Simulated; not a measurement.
# zigzag BAs nanoribbon (N = 2, H/H2 edges): bands by functional and under strain, part 3 of 4

Aim: is the zigzag BAs nanoribbon (N = 2, H/H2 edges) a metal or a semiconductor?

DFT PBE, plane waves, PAW; relaxation of a wire's period (the session's first sound run).

So far, conductance of the lead as this run defines it (G₀): step 3 (the wire at its relaxed period) 1.000.

## 7. Two-component spinors

This step: DFT PBE, plane waves, fully relativistic PAW; bands of a perfect wire with spin-orbit coupling.

Spin-orbit coupling mixes the spins and splits bands that cross or touch without it, so it can open or close channels. Fully relativistic datasets take the place of the scalar ones. Against the first PBE run of this kind, the mesh along the wire has 15 points against 24.

Contents of input.yaml:

```yaml
crystal:
  lattice:
    - [12.988, 0.0, 0.0]
    - [0.0, 9.448, 0.0]
    - [0.0, 0.0, 3.3699915526]
  atoms:
    - { symbol: H, position: [0.262410598, 0.5, 0.0] }
    - { symbol: B, position: [0.354281265, 0.5, 0.0] }
    - { symbol: As, position: [0.659324786, 0.5, 0.0] }
    - { symbol: H, position: [0.740537969, 0.619338146, 0.0] }
    - { symbol: H, position: [0.740537969, 0.380661854, 0.0] }
    - { symbol: As, position: [0.430266159, 0.5, 0.5] }
    - { symbol: B, position: [0.578887018, 0.5, 0.5] }
kpoints:
  mp_grid: { grid: [1, 1, 15] }
  band_path: { path: ["Γ", Z], npoints: 50 }
scf:
  occupations: { method: fermi_dirac, width: 0.05 }
hamiltonian:
  xc: pbe
  pseudopotentials: { kind: paw_fr }
magnetization:
  noncollinear: true
  spin_orbit: true
```

Run with:

```
dft run input.yaml --threads 8 --pin off --max-ram 16384MiB --backend cpu --events-out ev --progress --plain --runs-dir out
```

Numbers of over 12 decimals in the logs are rounded to 6 here.

Output:

```text
[...]
non-collinear run that drives no moment, with spin-orbit: no starting moment large enough to seed its density (crystal.atoms[].spin), no starting occupations that ask for one, no magnetisation constraint and no magnetic field, so the semilocal B_xc is pinned to zero
Crystal: 7 atoms, lattice volume = 413.534 Å³
Basis set: ecut = 420 eV, 8135 PW (Γ)
Bands: 54, of which v1, the nominal top of the filled ones, is band 39 counted from 1 (38 counted from 0)
Symmetry: 4 space group operations + 4 with time reversal
[...]
k-points: 8 of 15
Projection manifold: j_resolved (fully-relativistic pseudo-atomic orbitals)
[...]
SCF iter   1: F=—  HF=-10071.817366 eV  |F-HF|=—  |Δ(HF+E_count)|=         —  Δρ=3.69e-2  dr2=7.03e0  dr2_m=0.00e0 (ungated)  ethr=3.10e-3  |M|=0.00e0 ∫|m|=0.00e0 μB  |m|>n=0.0e0 m-floor=0.0e0 τ_xc=0.0e0  β_m=1.00  ⟨swp⟩=7.5  Hψ=2262  notcnv=0  defer=45
[...]
spin=Noncollinear: LDOS preconditioning applied to the charge; magnetization (m_x, m_y, m_z) channels mix plain (no charge-response kernel on spin).
SCF iter   2: F=—  HF=-10069.416229 eV  |F-HF|=—  |Δ(HF+E_count)|=    2.40e0  Δρ=1.43e-2  dr2=7.80e-1  dr2_m=0.00e0 (ungated)  ethr=3.10e-3  |M|=0.00e0 ∫|m|=0.00e0 μB  |m|>n=0.0e0 m-floor=0.0e0 τ_xc=0.0e0  β_m=0.91  ⟨swp⟩=4.6  Hψ=865  notcnv=0  defer=64
[...]
SCF iter  11: F=-10069.458389 eV  HF=-10069.458389 eV  |F-HF|=5.60e-9  |Δ(HF+E_count)|=   2.22e-8  Δρ=1.65e-6  dr2=3.05e-8  dr2_m=0.00e0 (ungated)  ethr=2.56e-10  |M|=0.00e0 ∫|m|=0.00e0 μB  |m|>n=0.0e0 m-floor=0.0e0 τ_xc=0.0e0  ⟨swp⟩=20.1  Hψ=2597  notcnv=0
SCF 1 converged in 11 iterations: F = -10069.458389 eV  dr2 = 3.05e-8
[...]
SCF converged after 11 iterations
Magnetization: |M| = 0.0000 μB,  M = (+0.0000, +0.0000, +0.0000) μB
Absolute magnetization: 0.0000 μB (∫|m|)
  site 0: m = (+0.0000, +0.0000, +0.0000) μB, |m| = 0.0000 μB  (R = 0.49 Å)
  site 1: m = (+0.0000, +0.0000, +0.0000) μB, |m| = 0.0000 μB  (R = 0.49 Å)
  site 2: m = (+0.0000, +0.0000, +0.0000) μB, |m| = 0.0000 μB  (R = 0.64 Å)
  site 3: m = (+0.0000, +0.0000, +0.0000) μB, |m| = 0.0000 μB  (R = 0.64 Å)
  site 4: m = (+0.0000, +0.0000, +0.0000) μB, |m| = 0.0000 μB  (R = 0.64 Å)
  site 5: m = (+0.0000, +0.0000, +0.0000) μB, |m| = 0.0000 μB  (R = 0.80 Å)
  site 6: m = (+0.0000, +0.0000, +0.0000) μB, |m| = 0.0000 μB  (R = 0.80 Å)
Free energy (F): -10069.458389 eV
[...]
Internal energy: -10069.445741 eV  (E = F + TS)
E sigma→0 (E₀):  -10069.452065 eV
Entropy (-TS):   -0.012648 eV (-1.807 meV/atom)
Fermi energy:    -1.745726 eV
[...]
--- Band table (eV; the first three rows and the last of 8) ---
  k-point 0: bands = [... 35 lower, -5.0205, -4.1676, -4.1676, -2.1493, -2.1493, 0.3865, 0.3865, 0.5037, ... 11 higher]
  k-point 1: bands = [... 35 lower, -4.9798, -4.4841, -4.4456, -2.1176, -2.1169, 0.4248, 0.4254, 0.8500, ... 11 higher]
  k-point 2: bands = [... 35 lower, -5.1147, -4.8474, -4.8436, -2.0251, -2.0236, 0.4982, 0.5037, 1.5081, ... 11 higher]
  k-point 7: bands = [... 35 lower, -6.3818, -3.3901, -3.3901, -1.2408, -1.2398, -0.4674, -0.4673, 0.9901, ... 11 higher]
```

Elapsed: 15 s, on 8 threads of Intel Xeon 6975P-C (Granite Rapids), shared host; peak memory 2.9 GiB.

Numbers from this step:

```
energy at zero smearing : -10069.4521 eV
```

Electronic bands along the path, in eV, zero at the Fermi level:

```csv
point,band 37,band 38,band 39,band 40,band 41,band 42,band 43,band 44
Γ,-2.42,-2.42,-0.40,-0.40,2.13,2.13,2.25,2.25
halfway,-2.66,-2.66,-0.01,0.00,2.36,2.38,2.86,2.86
Z,-1.61,-1.61,0.53,0.53,1.22,1.22,2.75,2.75
```

Bands cross the Fermi level, as under PBE at the relaxed period, with no moment.

## 8. At a strained period, period over the relaxed period 0.94

This step: DFT PBE, plane waves, PAW; relaxation at a fixed period.

The period is set to 0.94 times the relaxed one and the atoms relax within it: strain changes bond lengths and angles, which shifts the bands against each other. Against the first PBE run of this kind, the mesh along the wire has 19 points against 24.

The cell differs from the one that the last finished run ended in (c 3.370 → 3.168 Å).

Contents of input.yaml:

```yaml
crystal:
  lattice:
    - [12.988, 0.0, 0.0]
    - [0.0, 9.448, 0.0]
    - [0.0, 0.0, 3.1677920595]
  atoms:
    - { symbol: H, position: [0.262410598, 0.5, 0.0] }
    - { symbol: B, position: [0.354281265, 0.5, 0.0], spin: 0.5 }
    - { symbol: As, position: [0.659324786, 0.5, 0.0], spin: -0.5 }
    - { symbol: H, position: [0.740537969, 0.619338146, 0.0] }
    - { symbol: H, position: [0.740537969, 0.380661854, 0.0] }
    - { symbol: As, position: [0.430266159, 0.5, 0.5] }
    - { symbol: B, position: [0.578887018, 0.5, 0.5] }
magnetization:
  spin_polarized: true
kpoints:
  mp_grid: { grid: [1, 1, 19] }
  band_path: { path: ["Γ", Z], npoints: 50 }
scf:
  occupations: { method: fermi_dirac, width: 0.05 }
hamiltonian:
  xc: pbe
relax:
  max_steps: 40
  f_tol: 0.02
output:
  stress: true
```

Output:

```text
Warning: output.stress: scf.convergence.dr2_threshold = 1e-7 eV (the SCF's general default) is looser than the 7e-10 eV advised for a printed stress (1e-10 eV for each atom of the cell: 7). What an SCF threshold leaves in a stress goes as its square root, and in the free energy as the threshold itself, and one threshold admits the most on a small cell: [figures from the program's tests cut] Every solve of this run an [...]
[...]
Crystal: 7 atoms, lattice volume = 388.722 Å³
Basis set: ecut = 420 eV, 7627 PW (Γ), exchange–correlation on 180×128×48 points (8 copies of the dense FFT grid, shifted against one another)
Bands: 27, of which v1, the nominal top of the filled ones, is band 20 counted from 1 (19 counted from 0)
Symmetry: 4 space group operations
[...]
k-points: 10 of 19
[...]
Starting moments: Σ|m| = 1 μB on 2 of 7 sites
[...]
SCF iter   1: F=—  HF=-10071.603154 eV  |F-HF|=—  |Δ(HF+E_count)|=         —  Δρ=2.32e-2 (↑2.15e-2 ↓2.32e-2)  dr2=8.39e0  dr2_m=3.33e-1  M=0.212 μB ∫|m|=0.310 μB  β_m=0.30  ethr=3.10e-3  ⟨swp⟩=8.2  Hψ=2961  notcnv=0
[...]
SCF iter  15: F=-10068.868294 eV  HF=-10068.868294 eV  |F-HF|=3.97e-10  |Δ(HF+E_count)|=   6.39e-8  Δρ=5.03e-7 (↑5.03e-7 ↓4.08e-7)  dr2=2.17e-9  dr2_m=4.24e-10  M=0.000 μB ∫|m|=0.000 μB  ethr=5.96e-11  ⟨swp⟩=3.0  Hψ=1195  notcnv=0
[...]
SCF 1 converged in 15 iterations: F = -10068.868294 eV  dr2 = 2.17e-9
[...]
relax step   1: F+E_penalty+E_count = -10068.86829441 eV  Δ(F+E_penalty+E_count) = +0.000e0 eV  max|allowed force component| = 1.107e0 eV/Å  Δτ_max = 0.0000 Å  (15 SCF iters, dr2 threshold 1.00e-5 eV, accepted)
[...]
SCF iter   1: F=—  HF=-10068.928545 eV  |F-HF|=—  |Δ(HF+E_count)|=         —  Δρ=1.75e-3 (↑1.75e-3 ↓1.69e-3)  dr2=2.55e-2  dr2_m=2.33e-3  M=0.001 μB ∫|m|=0.009 μB  β_m=0.30  ethr=6.42e-5  ⟨swp⟩=1.4  Hψ=2170  notcnv=0  defer=50
[...]
spin=Collinear: Resta preconditioning applied to the charge; magnetization (m = ρ↑ − ρ↓) channel mixes plain (no charge-response kernel on spin).
SCF iter   2: F=—  HF=-10068.924949 eV  |F-HF|=—  |Δ(HF+E_count)|=   3.60e-3  Δρ=1.12e-3 (↑1.12e-3 ↓1.07e-3)  dr2=8.02e-3  dr2_m=1.18e-3  M=0.001 μB ∫|m|=0.007 μB  β_m=0.49  ethr=6.42e-5  ⟨swp⟩=2.0  Hψ=572  notcnv=0  defer=50
[...]
SCF iter   7: F=-10068.924488 eV  HF=-10068.924488 eV  |F-HF|=2.65e-8  |Δ(HF+E_count)|=   3.40e-7  Δρ=3.38e-6 (↑3.38e-6 ↓3.02e-6)  dr2=7.40e-8  dr2_m=1.96e-8  M=0.000 μB ∫|m|=0.000 μB  ethr=1.99e-9  ⟨swp⟩=1.0  Hψ=1291  notcnv=0
[...]
SCF 2 converged in 7 iterations: F = -10068.924488 eV  dr2 = 7.40e-8
relax step   2: F+E_penalty+E_count = -10068.92448756 eV  Δ(F+E_penalty+E_count) = -5.619e-2 eV  max|allowed force component| = 4.923e-1 eV/Å  Δτ_max = 0.0479 Å  (7 SCF iters, dr2 threshold 7.66e-5 eV, accepted)
SCF iter   1: F=—  HF=-10068.932122 eV  |F-HF|=—  |Δ(HF+E_count)|=         —  Δρ=6.50e-4 (↑6.50e-4 ↓6.02e-4)  dr2=3.34e-3  dr2_m=5.17e-4  M=0.000 μB ∫|m|=0.004 μB  β_m=0.30  ethr=7.90e-5  ⟨swp⟩=3.5  Hψ=1282  notcnv=0  defer=51
[...]
SCF iter   7: F=-10068.931674 eV  HF=-10068.931674 eV  |F-HF|=6.94e-9  |Δ(HF+E_count)|=   5.56e-8  Δρ=1.39e-6 (↑1.39e-6 ↓1.29e-6)  dr2=1.09e-8  dr2_m=4.00e-9  M=0.000 μB ∫|m|=0.000 μB  ethr=1.71e-10  ⟨swp⟩=1.0  Hψ=1301  notcnv=0
[...]
SCF 3 converged in 7 iterations: F = -10068.931674 eV  dr2 = 1.09e-8
relax step   3: F+E_penalty+E_count = -10068.93167378 eV  Δ(F+E_penalty+E_count) = -7.186e-3 eV  max|allowed force component| = 4.122e-2 eV/Å  Δτ_max = 0.0163 Å  (7 SCF iters, dr2 threshold 1.51e-5 eV, accepted)
[...]
relax step   4: F+E_penalty+E_count = -10068.93191024 eV  Δ(F+E_penalty+E_count) = -2.365e-4 eV  max|allowed force component| = 2.053e-2 eV/Å  Δτ_max = 0.0106 Å  (8 SCF iters, accepted)
SCF iter   1: F=—  HF=-10068.931962 eV  |F-HF|=—  |Δ(HF+E_count)|=         —  Δρ=6.08e-5 (↑5.97e-5 ↓6.08e-5)  dr2=4.32e-5  dr2_m=5.32e-7  M=0.000 μB ∫|m|=0.000 μB  β_m=0.30  ethr=9.48e-7  ⟨swp⟩=2.0  Hψ=1122  notcnv=0  defer=51
[...]
SCF iter   7: F=-10068.931978 eV  HF=-10068.931978 eV  |F-HF|=1.82e-12  |Δ(HF+E_count)|=  2.35e-10  Δρ=8.99e-8 (↑8.44e-8 ↓8.99e-8)  dr2=1.18e-10  dr2_m=7.62e-12  M=0.000 μB ∫|m|=0.000 μB  ethr=3.95e-12  ⟨swp⟩=1.0  Hψ=1501  notcnv=0
[...]
SCF 5 converged in 7 iterations: F = -10068.931978 eV  dr2 = 1.18e-10
relax step   5: F+E_penalty+E_count = -10068.93197755 eV  Δ(F+E_penalty+E_count) = -6.731e-5 eV  max|allowed force component| = 5.919e-4 eV/Å  Δτ_max = 0.0035 Å  (7 SCF iters, accepted)
[...]
the band table was solved once a step of the walk had ended and its energy, with any forces and stress, was formed, with the checks that follow a solve (3681 applications of the Hamiltonian). They found nothing against the state; the energy, forces and stress were not computed again (output.eigenvalues in the input reference)
[...]
SCF converged after 7 iterations
Magnetization: 0.0000 μB (19.5000 up, 19.5000 down)
Absolute magnetization: 0.0000 μB (∫|ρ↑−ρ↓|, with the PAW one-centre terms)
[...]
Per-site moments (μB) at R_I (Å): [(8.23300270285782e-8, 0.491334), (2.102070247600037e-7, 0.491334), (-7.490890665711249e-8, 0.636935), (5.539366921202352e-7, 0.636935), (5.539366921379247e-7, 0.636935), (-4.4934685209895007e-7, 0.784293), (2.4848738280297894e-6, 0.791859)]
Free energy (F): -10068.931978 eV
[...]
Internal energy: -10068.922753 eV  (E = F + TS)
E sigma→0 (E₀):  -10068.927365 eV
Entropy (-TS):   -0.009224 eV (-1.318 meV/atom)
Fermi energy:    -1.704257 eV
[...]
--- Forces (eV/Å), atoms counted from 1 ---
  atom   1  H     -0.00004441     0.00000000     0.00000000
  atom   2  B     -0.00041464     0.00000000     0.00000000
  atom   3  As     0.00059243     0.00000000     0.00000000
  atom   4  H     -0.00027947    -0.00002001     0.00000000
  atom   5  H     -0.00027947     0.00002001     0.00000000
  atom   6  As     0.00022149     0.00000000     0.00000000
  atom   7  B      0.00020773     0.00000000     0.00000000
  max |Σ_I F_I| component: 3.66e-6 eV/Å
--- Stress (GPa, compression-positive) ---
       -0.013950       0.000000       0.000000
        0.000000       0.013702       0.000000
        0.000000       0.000000       3.717638
  P = ⅓ Tr σ = 1.2391 GPa (12.391 kbar)
--- Band table (eV; the first three rows and the last of 20) ---
  k-point 0 ↑: bands = [... 16 lower, -5.1014, -4.3778, -3.2641, -2.2337, 0.4015, 1.5633, 1.6931, 1.7316, ... 3 higher]
  k-point 1 ↑: bands = [... 16 lower, -5.0664, -4.6070, -3.4996, -2.2080, 0.4292, 1.6187, 1.7014, 1.8001, ... 3 higher]
  k-point 2 ↑: bands = [... 16 lower, -5.1453, -4.9623, -4.0943, -2.1322, 0.5036, 1.7169, 1.7243, 1.9425, ... 3 higher]
  k-point 9 ↓: bands = [... 16 lower, -6.6967, -6.4150, -3.0880, -0.9503, -0.2203, 0.9429, 1.2054, 1.6651, ... 3 higher]
--- Relaxed structure (5 steps of the walk, 5 accepted, 0 SCFs on fresh bases) ---
  F+E_penalty+E_count = -10068.93197755 eV   max|allowed force component| = 5.919e-4 eV/Å
  atoms:
    - { symbol: H, position: [0.257659, 0.500000, 0.0] }
    - { symbol: B, position: [0.349368, 0.500000, 0.0] }
    - { symbol: As, position: [0.663059, 0.500000, 0.0] }
    - { symbol: H, position: [0.743829, 0.619921, 0.0] }
    - { symbol: H, position: [0.743829, 0.380079, 0.0] }
    - { symbol: As, position: [0.430350, 0.500000, 0.500000] }
    - { symbol: B, position: [0.578153, 0.500000, 0.500000] }
```

Elapsed: 12 s, on 8 threads; peak memory 1.2 GiB.

Relaxation path:

```csv
step,energy less that of the first step (eV),largest force component (eV/Å)
1,0.0000,1.1070
2,-0.0562,0.4923
3,-0.0634,0.0412
4,-0.0636,0.0205
5,-0.0637,0.0006
```

The run keeps the 4 symmetry operations that it works with, so distortions that break them were not tested.

The atoms that moved most (Å):

```csv
atom,dx,dy,dz,length
B2,-0.064,0.000,0.000,0.064
H1,-0.062,0.000,0.000,0.062
As3,0.048,0.000,0.000,0.048
H4,0.043,0.006,0.000,0.043
H5,0.043,-0.006,0.000,0.043
B7,-0.010,0.000,0.000,0.010
```

The relaxed structure:

```xyz
7
Lattice="12.9880 0.0000 0.0000 0.0000 9.4480 0.0000 0.0000 0.0000 3.1678" Properties=species:S:1:pos:R:3
H     3.3465    4.7240    0.0000
B     4.5376    4.7240    0.0000
As    8.6118    4.7240    0.0000
H     9.6608    5.8570    0.0000
H     9.6608    3.5910    0.0000
As    5.5894    4.7240    1.5839
B     7.5090    4.7240    1.5839
```

Numbers from this step:

| Quantity | Value |
| --- | --- |
| energy at zero smearing | -10068.9274 eV |

Electronic bands along the path, in eV, zero at the Fermi level:

```csv
point,up 19,up 20,up 21,up 22,down 19,down 20,down 21,down 22
Γ,-1.56,-0.53,2.11,3.27,-1.56,-0.53,2.11,3.27
halfway,-2.64,-0.01,2.45,3.18,-2.64,-0.01,2.45,3.18
Z,-1.36,0.78,1.43,2.65,-1.36,0.78,1.43,2.65
```

Bands cross the Fermi level, as under PBE at the relaxed period, with no moment.

## 9. Strain along the wire, period over the relaxed period 0.97

The period is set to 0.97 times the relaxed one and the atoms relax within it: strain changes bond lengths and angles, which shifts the bands against each other. Against the first PBE run of this kind, the mesh along the wire has 19 points against 24.

The cell differs from the one that the last finished run ended in (c 3.168 → 3.269 Å).

input.yaml: that of step 8 with these lines changed.

```diff
@@ -4,3 +4,3 @@
     - [0.0, 9.448, 0.0]
-    - [0.0, 0.0, 3.1677920595]
+    - [0.0, 0.0, 3.268891806]
   atoms:
```

Output:

```text
[...]
Crystal: 7 atoms, lattice volume = 401.128 Å³
Basis set: ecut = 420 eV, 7895 PW (Γ), exchange–correlation on 180×128×48 points (8 copies of the dense FFT grid, shifted against one another)
Bands: 27, of which v1, the nominal top of the filled ones, is band 20 counted from 1 (19 counted from 0)
[...]
atoms:
    - { symbol: H, position: [0.260099, 0.500000, 0] }
    - { symbol: B, position: [0.351917, 0.500000, 0] }
    - { symbol: As, position: [0.661211, 0.500000, 0] }
    - { symbol: H, position: [0.742050, 0.619939, 0] }
    - { symbol: H, position: [0.742050, 0.380061, 0] }
    - { symbol: As, position: [0.430308, 0.500000, 0.5] }
    - { symbol: B, position: [0.578610, 0.500000, 0.5] }
[key lines of the parts left out:]
SCF converged after 6 iterations
Magnetization: 0.0000 μB (19.5000 up, 19.5000 down)
Free energy (F): -10069.141010 eV
Fermi energy:    -1.728297 eV
P = ⅓ Tr σ = 0.5668 GPa (5.668 kbar)
```

Run time: 9.9 s. Hardware: 8 threads; peak memory 1.2 GiB.

[end of part 3 of 4]

[Logs are printed without paths, hosts, clocks, repeated set-up lines and the standing remarks that a program may print on its own settings, such as how far it seeks lower states.]

[Hosts, paths, dates, database ids (printed as entryN), source tags and the programs' standing remarks are cut or masked in the printed files.]
